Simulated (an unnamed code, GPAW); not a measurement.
# Y2COS MXene monolayer: simulated STM images

What would a tunnelling microscope show on Y2COS MXene monolayer?

Method: unnamed-code plane waves; layer without images along its normal, relaxation of atoms and in-plane cell, in the first sound run; inputs show where later runs differ, in GPAW 26.7.0 and the unnamed code.

## Step 1: The starting structure

The cell holds 5 atoms: 1 S, 2 Y, 1 C and 1 O. Its edges and angles: a = 3.478 Å, b = 3.478 Å, c = 23.897 Å, α = 90.0°, β = 90.0°, γ = 120.0°. Vacuum lies along c.

As a file:

```cif
data_structure
_symmetry_space_group_name_H-M 'P 1'
_symmetry_Int_Tables_number 1
_cell_length_a 3.4778
_cell_length_b 3.4778
_cell_length_c 23.8972
_cell_angle_alpha 90.000
_cell_angle_beta 90.000
_cell_angle_gamma 120.000
_cell_volume 250.31
loop_
_atom_site_label
_atom_site_type_symbol
_atom_site_fract_x
_atom_site_fract_y
_atom_site_fract_z
_atom_site_occupancy
S1 S 0.33333 0.66667 0.37661 1
Y2 Y 0.66667 0.33333 0.45586 1
C3 C 0.00000 0.00000 0.51328 1
Y4 Y 0.33333 0.66667 0.57070 1
O5 O 0.66667 0.33333 0.62339 1
```

## Step 2: Relaxing the atoms

Forces are removed first; all later runs use this geometry.

The input, input.yaml:

```yaml
crystal:
  lattice:
    - [3.47776, 0.0, 0.0]
    - [-1.73888, 3.0118285083, 0.0]
    - [0.0, 0.0, 23.8972203109]
  atoms:
    - { symbol: S, position: [0.3333333333, 0.6666666667, 0.3766128396] }
    - { symbol: "Y", position: [0.6666666667, 0.3333333333, 0.4558552104] }
    - { symbol: C, position: [0.0, 0.0, 0.5132774303] }
    - { symbol: "Y", position: [0.3333333333, 0.6666666667, 0.5706996503] }
    - { symbol: O, position: [0.6666666667, 0.3333333333, 0.6233871604] }
  periodic: [true, true, false]
kpoints:
  mp_grid: { grid: [9, 9, 1] }
hamiltonian:
  xc: pbe
scf:
  occupations: { method: fermi_dirac, width: 0.05 }
relax:
  f_tol: 0.01
  max_steps: 90
  cell: {}
```

The run is started by

```sh
> dft run input.yaml --threads 4 --pin off --max-ram 8192MiB --backend cpu --events-out ev --progress --plain --runs-dir out
```

Numbers of over 12 decimals in the logs are rounded to 6 here.

What it wrote:

```text
Warning: crystal.periodic: the lattice vector that does not repeat stood 0.000° off the slab's normal, 23.897 Å along it as the deck builds it. The run solves the slab on a vector along the normal, 35.594 Å long, with every atom where it was (on the deck's vector they left 18.00 Å outside them, and the widest stretch free of ions among them is 1.89 Å). A fractional position that the run reports is one of the run's ce [...]
crystal.periodic: the lattice vector that does not repeat stood 0.000° off the slab's normal, 23.897 Å along it as the deck builds it. The run solves the slab on a vector along the normal, 35.594 Å long, with every atom where it was (on the deck's vector they left 18.00 Å outside them, and the widest stretch free of ions among them is 1.89 Å). A fractional position that the run reports is one of the run's cell, which [...]
Engine: dft, x86_64-unknown-linux-gnu
Pseudopotentials: kind: paw
Pseudopotential: S, paw, valence charge 6, recommended cutoff 420 eV (normal), S.paw
Pseudopotential: Y, paw, valence charge 11, recommended cutoff 420 eV (normal), Y.paw
Pseudopotential: C, paw, valence charge 4, recommended cutoff 420 eV (normal), C.paw
Pseudopotential: O, paw, valence charge 6, recommended cutoff 420 eV (normal), O.paw
Functional definition: PBE
  parameter kappa = 0.804
  parameter beta = 0.066725
  exchange = pbe_x(kappa = kappa, mu = beta*pi^2/3)
  correlation = pbe_c(beta = beta)
Crystal: 5 atoms, lattice volume = 372.831 Å³
Basis set: ecut = 420 eV, 7253 PW (Γ), exchange–correlation on 48×48×480 points (8 copies of the dense FFT grid, shifted against one another)
Bands: 24, of which v1, the nominal top of the filled ones, is band 19 counted from 1 (18 counted from 0)
Symmetry: 6 space group operations
Space group: P3m1 (ITA 156), of the structure as read, at distance tolerance 7.2e-5 Å
k-points: 12 of 81 (time reversal used)
Non-local potential: S, projectors of the file, l = 0: 2, l = 1: 2, l = 2: 2
Non-local potential: Y, projectors of the file, l = 0: 3, l = 1: 2, l = 2: 2, l = 3: 1
Non-local potential: C, projectors of the file, l = 0: 2, l = 1: 2, l = 2: 1
Non-local potential: O, projectors of the file, l = 0: 2, l = 1: 2, l = 2: 1
PAW form: soft (Blöchl's): semilocal exchange-correlation on the pseudo side does not see the compensation charge
PAW one-centre angular grid: S, 110 points (default); XC on 64 Gauss nodes
PAW one-centre angular grid: Y, 590 points (default); XC on 64 Gauss nodes
PAW one-centre angular grid: C, 110 points (default); XC on 64 Gauss nodes
PAW one-centre angular grid: O, 110 points (default); XC on 64 Gauss nodes
Initial density: superposition of atomic densities (neutral atoms: chi_scale 0, normalization atom), corrected by the library's trained network
Initial wavefunctions: pseudopotential atomic-orbital guess
Functional: x = pbe(κ = 0.804, μ = 0.219515), c = pbe(β = 0.066725)
SCF iter   1: F=—  HF=-9420.119374 eV  |F-HF|=—  |Δ(HF+E_count)|=         —  Δρ=1.80e-2  dr2=2.05e1  ethr=1.77e-3  ⟨swp⟩=11.8  Hψ=2228  notcnv=0
preconditioner: auto → LDOS  [metal: Δε(μ)=0.083 eV  Ē_g=13.686 eV  σ=0.050 eV  W_gap=0.39  n_scr=20 (ndim 8)  ℏωp=11.2 eV  f_vac=0.741  D(μ)=5.48/eV (n_scr^D=18)  β→1.0]
SCF iter   2: F=—  HF=-9419.778324 eV  |F-HF|=—  |Δ(HF+E_count)|=   3.41e-1  Δρ=6.10e-3  dr2=3.12e-1  ethr=1.77e-3  ⟨swp⟩=3.4  Hψ=463  notcnv=0
SCF iter   3: F=—  HF=-9419.752551 eV  |F-HF|=—  |Δ(HF+E_count)|=   2.58e-2  Δρ=2.97e-3  dr2=5.74e-1  ethr=8.22e-4  ⟨swp⟩=2.3  Hψ=348  notcnv=0
SCF iter   4: F=—  HF=-9419.746644 eV  |F-HF|=—  |Δ(HF+E_count)|=   5.91e-3  Δρ=1.57e-3  dr2=4.00e-2  ethr=8.22e-4  ⟨swp⟩=1.3  Hψ=292  notcnv=0
SCF iter   5: F=—  HF=-9419.746827 eV  |F-HF|=—  |Δ(HF+E_count)|=   1.83e-4  Δρ=6.09e-4  dr2=4.56e-3  ethr=1.05e-4  ⟨swp⟩=2.8  Hψ=460  notcnv=0
SCF iter   6: F=—  HF=-9419.746844 eV  |F-HF|=—  |Δ(HF+E_count)|=   1.74e-5  Δρ=2.21e-4  dr2=7.36e-4  ethr=1.20e-5  ⟨swp⟩=2.8  Hψ=431  notcnv=0
SCF iter   7: F=—  HF=-9419.746862 eV  |F-HF|=—  |Δ(HF+E_count)|=   1.75e-5  Δρ=1.77e-4  dr2=5.02e-4  ethr=1.94e-6  ⟨swp⟩=3.1  Hψ=493  notcnv=0
SCF iter   8: F=—  HF=-9419.746854 eV  |F-HF|=—  |Δ(HF+E_count)|=   7.44e-6  Δρ=8.00e-5  dr2=1.02e-4  ethr=1.32e-6  ⟨swp⟩=1.2  Hψ=299  notcnv=0
SCF iter   9: F=—  HF=-9419.746854 eV  |F-HF|=—  |Δ(HF+E_count)|=   3.44e-7  Δρ=1.33e-5  dr2=1.62e-6  ethr=2.69e-7  ⟨swp⟩=2.2  Hψ=425  notcnv=0
SCF iter  10: F=—  HF=-9419.746911 eV  |F-HF|=—  |Δ(HF+E_count)|=   5.74e-5  Δρ=3.44e-6  dr2=6.65e-8  ethr=2.63e-10  ⟨swp⟩=5.8  Hψ=1840  notcnv=0
SCF iter  11: F=-9419.746911 eV  HF=-9419.746911 eV  |F-HF|=2.35e-8  |Δ(HF+E_count)|=   7.24e-8  Δρ=9.69e-7  dr2=3.26e-9  ethr=1.75e-10  ⟨swp⟩=4.0  Hψ=1241  notcnv=0
SCF 1 converged in 11 iterations: F = -9419.746911 eV  dr2 = 3.26e-9
  greatest PAW one-centre occupation: 0.993 electrons in one spin orbital (limit 2), on the Y atom at site 3 (counted from 0), in its partial waves of l = 0
relax step   1: F+E_penalty+E_count = -9419.74691148 eV  Δ(F+E_penalty+E_count) = +0.000e0 eV  max|allowed force component| = 5.488e0 eV/Å  Δτ_max = 0.0000 Å  P = +6.212 N/m  Ω = 372.831 Å³  fix = [c, alpha, beta]  reactions: c +0.000 N/m  (11 SCF iters, dr2 threshold 1.00e-7 eV, accepted)
Crystal: 5 atoms, lattice volume = 376.348 Å³
Basis set: ecut = 420 eV, 7325 PW (Γ), exchange–correlation on 48×48×480 points (8 copies of the dense FFT grid, shifted against one another)
Initial density: handed on by an earlier stage of this run
Initial wavefunctions: those handed on with the density
SCF iter   1: F=—  HF=-9421.523740 eV  |F-HF|=—  |Δ(HF+E_count)|=         —  Δρ=2.26e-2  dr2=7.99e0  ethr=3.10e-3  ⟨swp⟩=16.1  Hψ=2191  notcnv=0
preconditioner: auto → LDOS  [metal: Δε(μ)=0.076 eV  Ē_g=14.019 eV  σ=0.050 eV  W_gap=0.36  n_scr=20 (ndim 8)  ℏωp=11.2 eV  f_vac=0.738  D(μ)=2.47/eV (n_scr^D=12)  β→1.0]
SCF iter   2: F=—  HF=-9421.276378 eV  |F-HF|=—  |Δ(HF+E_count)|=   2.47e-1  Δρ=1.89e-2  dr2=8.36e0  ethr=3.10e-3  ⟨swp⟩=4.6  Hψ=709  notcnv=0
SCF iter   3: F=—  HF=-9420.974479 eV  |F-HF|=—  |Δ(HF+E_count)|=   3.02e-1  Δρ=4.56e-3  dr2=1.70e-1  ethr=3.10e-3  ⟨swp⟩=3.2  Hψ=599  notcnv=0
SCF iter   4: F=—  HF=-9420.957458 eV  |F-HF|=—  |Δ(HF+E_count)|=   1.70e-2  Δρ=2.34e-3  dr2=6.83e-2  ethr=4.48e-4  ⟨swp⟩=3.0  Hψ=548  notcnv=0
SCF iter   5: F=—  HF=-9420.955843 eV  |F-HF|=—  |Δ(HF+E_count)|=   1.62e-3  Δρ=1.19e-3  dr2=8.00e-2  ethr=1.80e-4  ⟨swp⟩=2.0  Hψ=354  notcnv=0
SCF iter   6: F=—  HF=-9420.954812 eV  |F-HF|=—  |Δ(HF+E_count)|=   1.03e-3  Δρ=4.49e-4  dr2=1.14e-2  ethr=1.80e-4  ⟨swp⟩=1.2  Hψ=358  notcnv=0
[...]
SCF iter   8: F=—  HF=-9421.353813 eV  |F-HF|=—  |Δ(HF+E_count)|=   2.66e-6  Δρ=2.16e-5  dr2=3.28e-6  ethr=3.98e-8  ⟨swp⟩=2.9  Hψ=598  notcnv=0
SCF iter   9: F=-9421.353814 eV  HF=-9421.353814 eV  |F-HF|=3.19e-7  |Δ(HF+E_count)|=   5.47e-7  Δρ=7.64e-6  dr2=4.57e-7  ethr=1.32e-9  ⟨swp⟩=5.0  Hψ=1645  notcnv=0
SCF 3 converged in 9 iterations: F = -9421.353814 eV  dr2 = 4.57e-7
relax step   3: F+E_penalty+E_count = -9421.35381422 eV  Δ(F+E_penalty+E_count) = -3.993e-1 eV  max|allowed force component| = 6.222e-1 eV/Å  Δτ_max = 0.1945 Å  P = +4.561 N/m  Ω = 391.042 Å³  energy of the carried Pulay correction = -4.982e-3 eV  fix = [c, alpha, beta]  reactions: c +0.000 N/m  (9 SCF iters, dr2 threshold 5.00e-7 eV, accepted)
[... from here on, the SCF cycles and remarks between the steps are left out ...]
relax step   4: F+E_penalty+E_count = -9421.41280490 eV  Δ(F+E_penalty+E_count) = -5.899e-2 eV  max|allowed force component| = 3.013e-1 eV/Å  Δτ_max = 0.0330 Å  P = +0.570 N/m  Ω = 403.156 Å³  energy of the carried Pulay correction = -8.167e-3 eV  fix = [c, alpha, beta]  reactions: c +0.000 N/m  (7 SCF iters, dr2 threshold 5.00e-7 eV, accepted)
relax step   5: F+E_penalty+E_count = -9421.41689927 eV  Δ(F+E_penalty+E_count) = -4.094e-3 eV  max|allowed force component| = 1.853e-1 eV/Å  Δτ_max = 0.0100 Å  P = +0.301 N/m  Ω = 404.893 Å³  energy of the carried Pulay correction = -8.616e-3 eV  fix = [c, alpha, beta]  reactions: c +0.000 N/m  (8 SCF iters, dr2 threshold 5.00e-7 eV, accepted)
relax step   6: F+E_penalty+E_count = -9421.41980173 eV  Δ(F+E_penalty+E_count) = -2.902e-3 eV  max|allowed force component| = 2.646e-2 eV/Å  Δτ_max = 0.0158 Å  P = -0.091 N/m  Ω = 406.708 Å³  energy of the carried Pulay correction = -9.082e-3 eV  fix = [c, alpha, beta]  reactions: c -0.000 N/m  (8 SCF iters, dr2 threshold 5.00e-7 eV, accepted)
relax step   7: F+E_penalty+E_count = -9421.41999858 eV  Δ(F+E_penalty+E_count) = -1.968e-4 eV  max|allowed force component| = 4.558e-3 eV/Å  Δτ_max = 0.0033 Å  P = -0.003 N/m  Ω = 406.275 Å³  energy of the carried Pulay correction = -8.971e-3 eV  fix = [c, alpha, beta]  reactions: c -0.000 N/m  (7 SCF iters, dr2 threshold 4.38e-8 eV, accepted)
relax step   8: F+E_penalty+E_count = -9421.43531702 eV  Δ(F+E_penalty+E_count) = -1.532e-2 eV  max|allowed force component| = 5.239e-3 eV/Å  Δτ_max = 0.0000 Å  P = +0.239 N/m  Ω = 406.275 Å³  fix = [c, alpha, beta]  reactions: c +0.000 N/m  stress off target by 2.39e-1 N/m on what of the cell is left free  SCF on the basis re-selected at this cell (its energy is not comparable with the rows above)  (10 SCF iters)
relax step   9: F+E_penalty+E_count = -9421.43523808 eV  Δ(F+E_penalty+E_count) = +7.894e-5 eV  max|allowed force component| = 1.042e-2 eV/Å  Δτ_max = 0.0087 Å  P = +0.038 N/m  Ω = 407.635 Å³  energy of the carried Pulay correction = -3.451e-4 eV  fix = [c, alpha, beta]  reactions: c +0.000 N/m  (7 SCF iters, dr2 threshold 5.65e-8 eV, accepted)
relax step  10: F+E_penalty+E_count = -9421.43526254 eV  Δ(F+E_penalty+E_count) = -2.446e-5 eV  max|allowed force component| = 2.748e-3 eV/Å  Δτ_max = 0.0025 Å  P = -0.002 N/m  Ω = 407.641 Å³  energy of the carried Pulay correction = -3.466e-4 eV  fix = [c, alpha, beta]  reactions: c -0.000 N/m  (7 SCF iters, dr2 threshold 6.79e-9 eV, accepted)
iter 1 solved again at ethr=4.59e-7 eV; its pass at ethr=3.10e-3 eV (dr2=1.74e-4 eV) is discarded
SCF iter   1: F=—  HF=-9421.435316 eV  |F-HF|=—  |Δ(HF+E_count)|=         —  Δρ=1.41e-5  dr2=9.28e-8  ethr=4.59e-7  ⟨swp⟩=5.3  Hψ=3228  notcnv=0
eigensolver tolerance schedule: the retry pair's looser diagonalisation over-reported the residual by 1876.25 of it (diagonalisation noise at 0.38 of the residual, at the tolerance the schedule requests for it); recorded, not acted on — ethr = c·dr2/N_el stays at c = 1.0e-1
preconditioner: auto → LDOS  [insulator: Δε(μ)=0.192 eV  Ē_g=8.139 eV  σ=0.050 eV  W_gap=0.55  n_scr=20 (ndim 8)  ℏωp=8.6 eV  f_vac=0.748  D(μ)=4.89/eV (n_scr^D=16)  ε∞_Penn≈2.1  β→1.0]
SCF iter   2: F=—  HF=-9421.435618 eV  |F-HF|=—  |Δ(HF+E_count)|=   3.02e-4  Δρ=5.64e-6  dr2=9.84e-8  ethr=2.44e-10  ⟨swp⟩=5.0  Hψ=1018  notcnv=0
SCF iter   3: F=—  HF=-9421.435613 eV  |F-HF|=—  |Δ(HF+E_count)|=   5.26e-6  Δρ=1.14e-6  dr2=2.63e-9  ethr=2.44e-10  ⟨swp⟩=2.1  Hψ=420  notcnv=0
SCF iter   4: F=—  HF=-9421.435618 eV  |F-HF|=—  |Δ(HF+E_count)|=   5.20e-6  Δρ=3.07e-7  dr2=4.15e-10  ethr=6.92e-12  ⟨swp⟩=3.5  Hψ=657  notcnv=0
SCF iter   5: F=—  HF=-9421.435618 eV  |F-HF|=—  |Δ(HF+E_count)|=   1.02e-7  Δρ=8.99e-8  dr2=6.43e-11  ethr=1.09e-12  ⟨swp⟩=2.9  Hψ=552  notcnv=0
SCF iter   6: F=—  HF=-9421.435618 eV  |F-HF|=—  |Δ(HF+E_count)|=   2.96e-9  Δρ=4.84e-8  dr2=2.23e-11  ethr=1.00e-12  ⟨swp⟩=9.2  Hψ=1834  notcnv=0
SCF iter   7: F=-9421.435618 eV  HF=-9421.435618 eV  |F-HF|=3.06e-10  |Δ(HF+E_count)|=   3.86e-9  Δρ=2.76e-8  dr2=8.27e-12  ethr=1.00e-12  ⟨swp⟩=8.0  Hψ=1547  notcnv=0
SCF 11 converged in 7 iterations: F = -9421.435618 eV  dr2 = 8.27e-12
relax step  11: F+E_penalty+E_count = -9421.43561789 eV  Δ(F+E_penalty+E_count) = -3.553e-4 eV  max|allowed force component| = 2.767e-3 eV/Å  Δτ_max = 0.0000 Å  P = +0.000 N/m  Ω = 407.641 Å³  fix = [c, alpha, beta]  reactions: c +0.000 N/m  stress off target by 8.14e-6 N/m on what of the cell is left free  SCF on the basis re-selected at this cell (its energy is not comparable with the rows above)  (7 SCF iters)
basis re-selected at this cell: Δ(F+E_penalty+E_count) = -3.553e-4 eV, ΔP = +0.002 N/m vs the last step (what re-selecting the basis moved, of the pressure what is left beyond the Pulay correction that the steps carried, after the strain that the cell walked since its last selection, with what the two solves' SCF thresholds leave and, on support functions, any second-order correction that the steps lacked; it is no m [...]
SCF converged after 7 iterations
Free energy (F): -9421.435618 eV
Harris-Foulkes:  -9421.435618 eV  (|F-HF|=3.06e-10)
Internal energy: -9421.397229 eV  (E = F + TS)
E sigma→0 (E₀):  -9421.416424 eV
Entropy (-TS):   -0.038389 eV (-7.678 meV/atom)
Fermi energy:    -5.956575 eV
--- Per-component energies (eV) ---
  E_band       = -738.793821
  E_kinetic    = 976.751142
  E_local      = -76668.582352  (includes V_loc(G=0)·N_el)
  E_nonlocal   = 203.098068
  E_hartree    = 37770.873846
  E_xc         = -566.063746
  E_vxc        = -639.680189  (∫ρ·V_xc dr)
  E_paw        = -6507.001568  (= ΣΔE_a)
  E_vpaw       = -152.130700  (= ΣTr[D̂ρ^β])
  E_aug_tail   = 0.002433  (compensation charges beyond the density's cutoff)
  E_ewald      = 35369.524948
  E_smearing   = -0.038389  (= −TS)
  E_closure    = -0.000000  (closes the sum)
  Σ components = -9421.435618   (vs F -9421.435618, Δ=0.00e0)
--- Forces (eV/Å), atoms counted from 1 ---
  atom   1  S      0.00000000     0.00000000     0.00071354
  atom   2  Y      0.00000000    -0.00000000     0.00007072
  atom   3  C     -0.00000000    -0.00000000     0.00066094
  atom   4  Y      0.00000000    -0.00000000    -0.00276648
  atom   5  O     -0.00000000     0.00000000     0.00132213
  max |Σ_I F_I| component: 8.50e-7 eV/Å
--- 2D stress c σ (N/m, compression-positive) ---
        0.000008      -0.000000      -0.000000
       -0.000000       0.000008      -0.000000
       -0.000000      -0.000000       0.000000
  P = ½ c Tr σ = 0.0000 N/m
--- Relaxed structure (9 steps of the walk, 9 accepted, 2 SCFs on fresh bases) ---
  F+E_penalty+E_count = -9421.43561789 eV   max|allowed force component| = 2.767e-3 eV/Å   (the final SCF, on the basis selected at the relaxed cell)
  cell:  # Å, volume = 407.6408 Å³
    - [3.636490, 0, 0]
    - [-1.818245, 3.149293, 0]
    - [0, 0, 35.594441]
  atoms:
    - { symbol: S, position: [0.333333, 0.666667, 0.257568] }
    - { symbol: Y, position: [0.666667, 0.333333, 0.303022] }
    - { symbol: C, position: [-2.2261725447228405e-18, 0, 0.341663] }
    - { symbol: Y, position: [0.333333, 0.666667, 0.391958] }
    - { symbol: O, position: [0.666667, 0.333333, 0.410969] }
```

Wall time 30 s (4 threads of Intel Xeon Platinum 8375C at 2.90GHz (Ice Lake), shared host); peak memory 0.94 GiB.

Step by step:

```tsv
step	energy less that of the first step (eV)	largest force component (eV/Å)	volume (Å³)
1	0.0000	5.4885	372.83
2	-1.2076	2.6825	376.35
3	-1.6069	0.6222	391.04
4	-1.6659	0.3013	403.16
5	-1.6700	0.1853	404.89
6	-1.6729	0.0265	406.71
7	-1.6731	0.0046	406.27
8*	-1.6884	0.0052	406.27
9	-1.6883	0.0104	407.63
10	-1.6884	0.0027	407.64
11*	-1.6887	0.0028	407.64
```

Relaxation steps marked * repeat the geometry before them on a plane-wave basis chosen anew for their cell, so energy and pressure can jump there.

The run keeps the 6 symmetry operations that it works with, so distortions that break them were not tested.

```tsv
cell as run	before	after	change
a (Å)	3.478	3.636	+4.6 %
b (Å)	3.478	3.636	+4.6 %
```

The atoms that moved most (Å, along periodic axes as changes of fractional coordinates times the final cell, across vacuum about the mean position):

```tsv
atom	dx	dy	dz	length
Y4	0.000	0.000	0.313	0.313
O5	0.000	0.000	-0.269	0.269
S1	0.000	0.000	0.168	0.168
Y2	0.000	0.000	-0.108	0.108
C3	0.000	0.000	-0.105	0.105
```

Final coordinates:

```xyz
5
Lattice="3.6365 0.0000 0.0000 -1.8182 3.1493 0.0000 0.0000 0.0000 35.5944" Properties=species:S:1:pos:R:3
S     0.0000    2.0995    9.1680
Y     1.8182    1.0498   10.7859
C     0.0000    0.0000   12.1613
Y     0.0000    2.0995   13.9515
O     1.8182    1.0498   14.6282
```

Numbers from this step:

```yaml
free_energy: -9421.4356 eV
smearing_term_ts: 0.03839 eV
symmetry_operations: 6
```

The relaxation lowered the energy of the cell by 1.69 eV.

(Part 1 of 4 ends here.)

[Logs are printed without paths, hosts, clocks, repeated set-up lines and the standing remarks that a program may print on its own settings, such as how far it seeks lower states.]

[Hosts, paths, dates, database ids (printed as entryN), source tags and the programs' standing remarks are cut or masked in the printed files.]
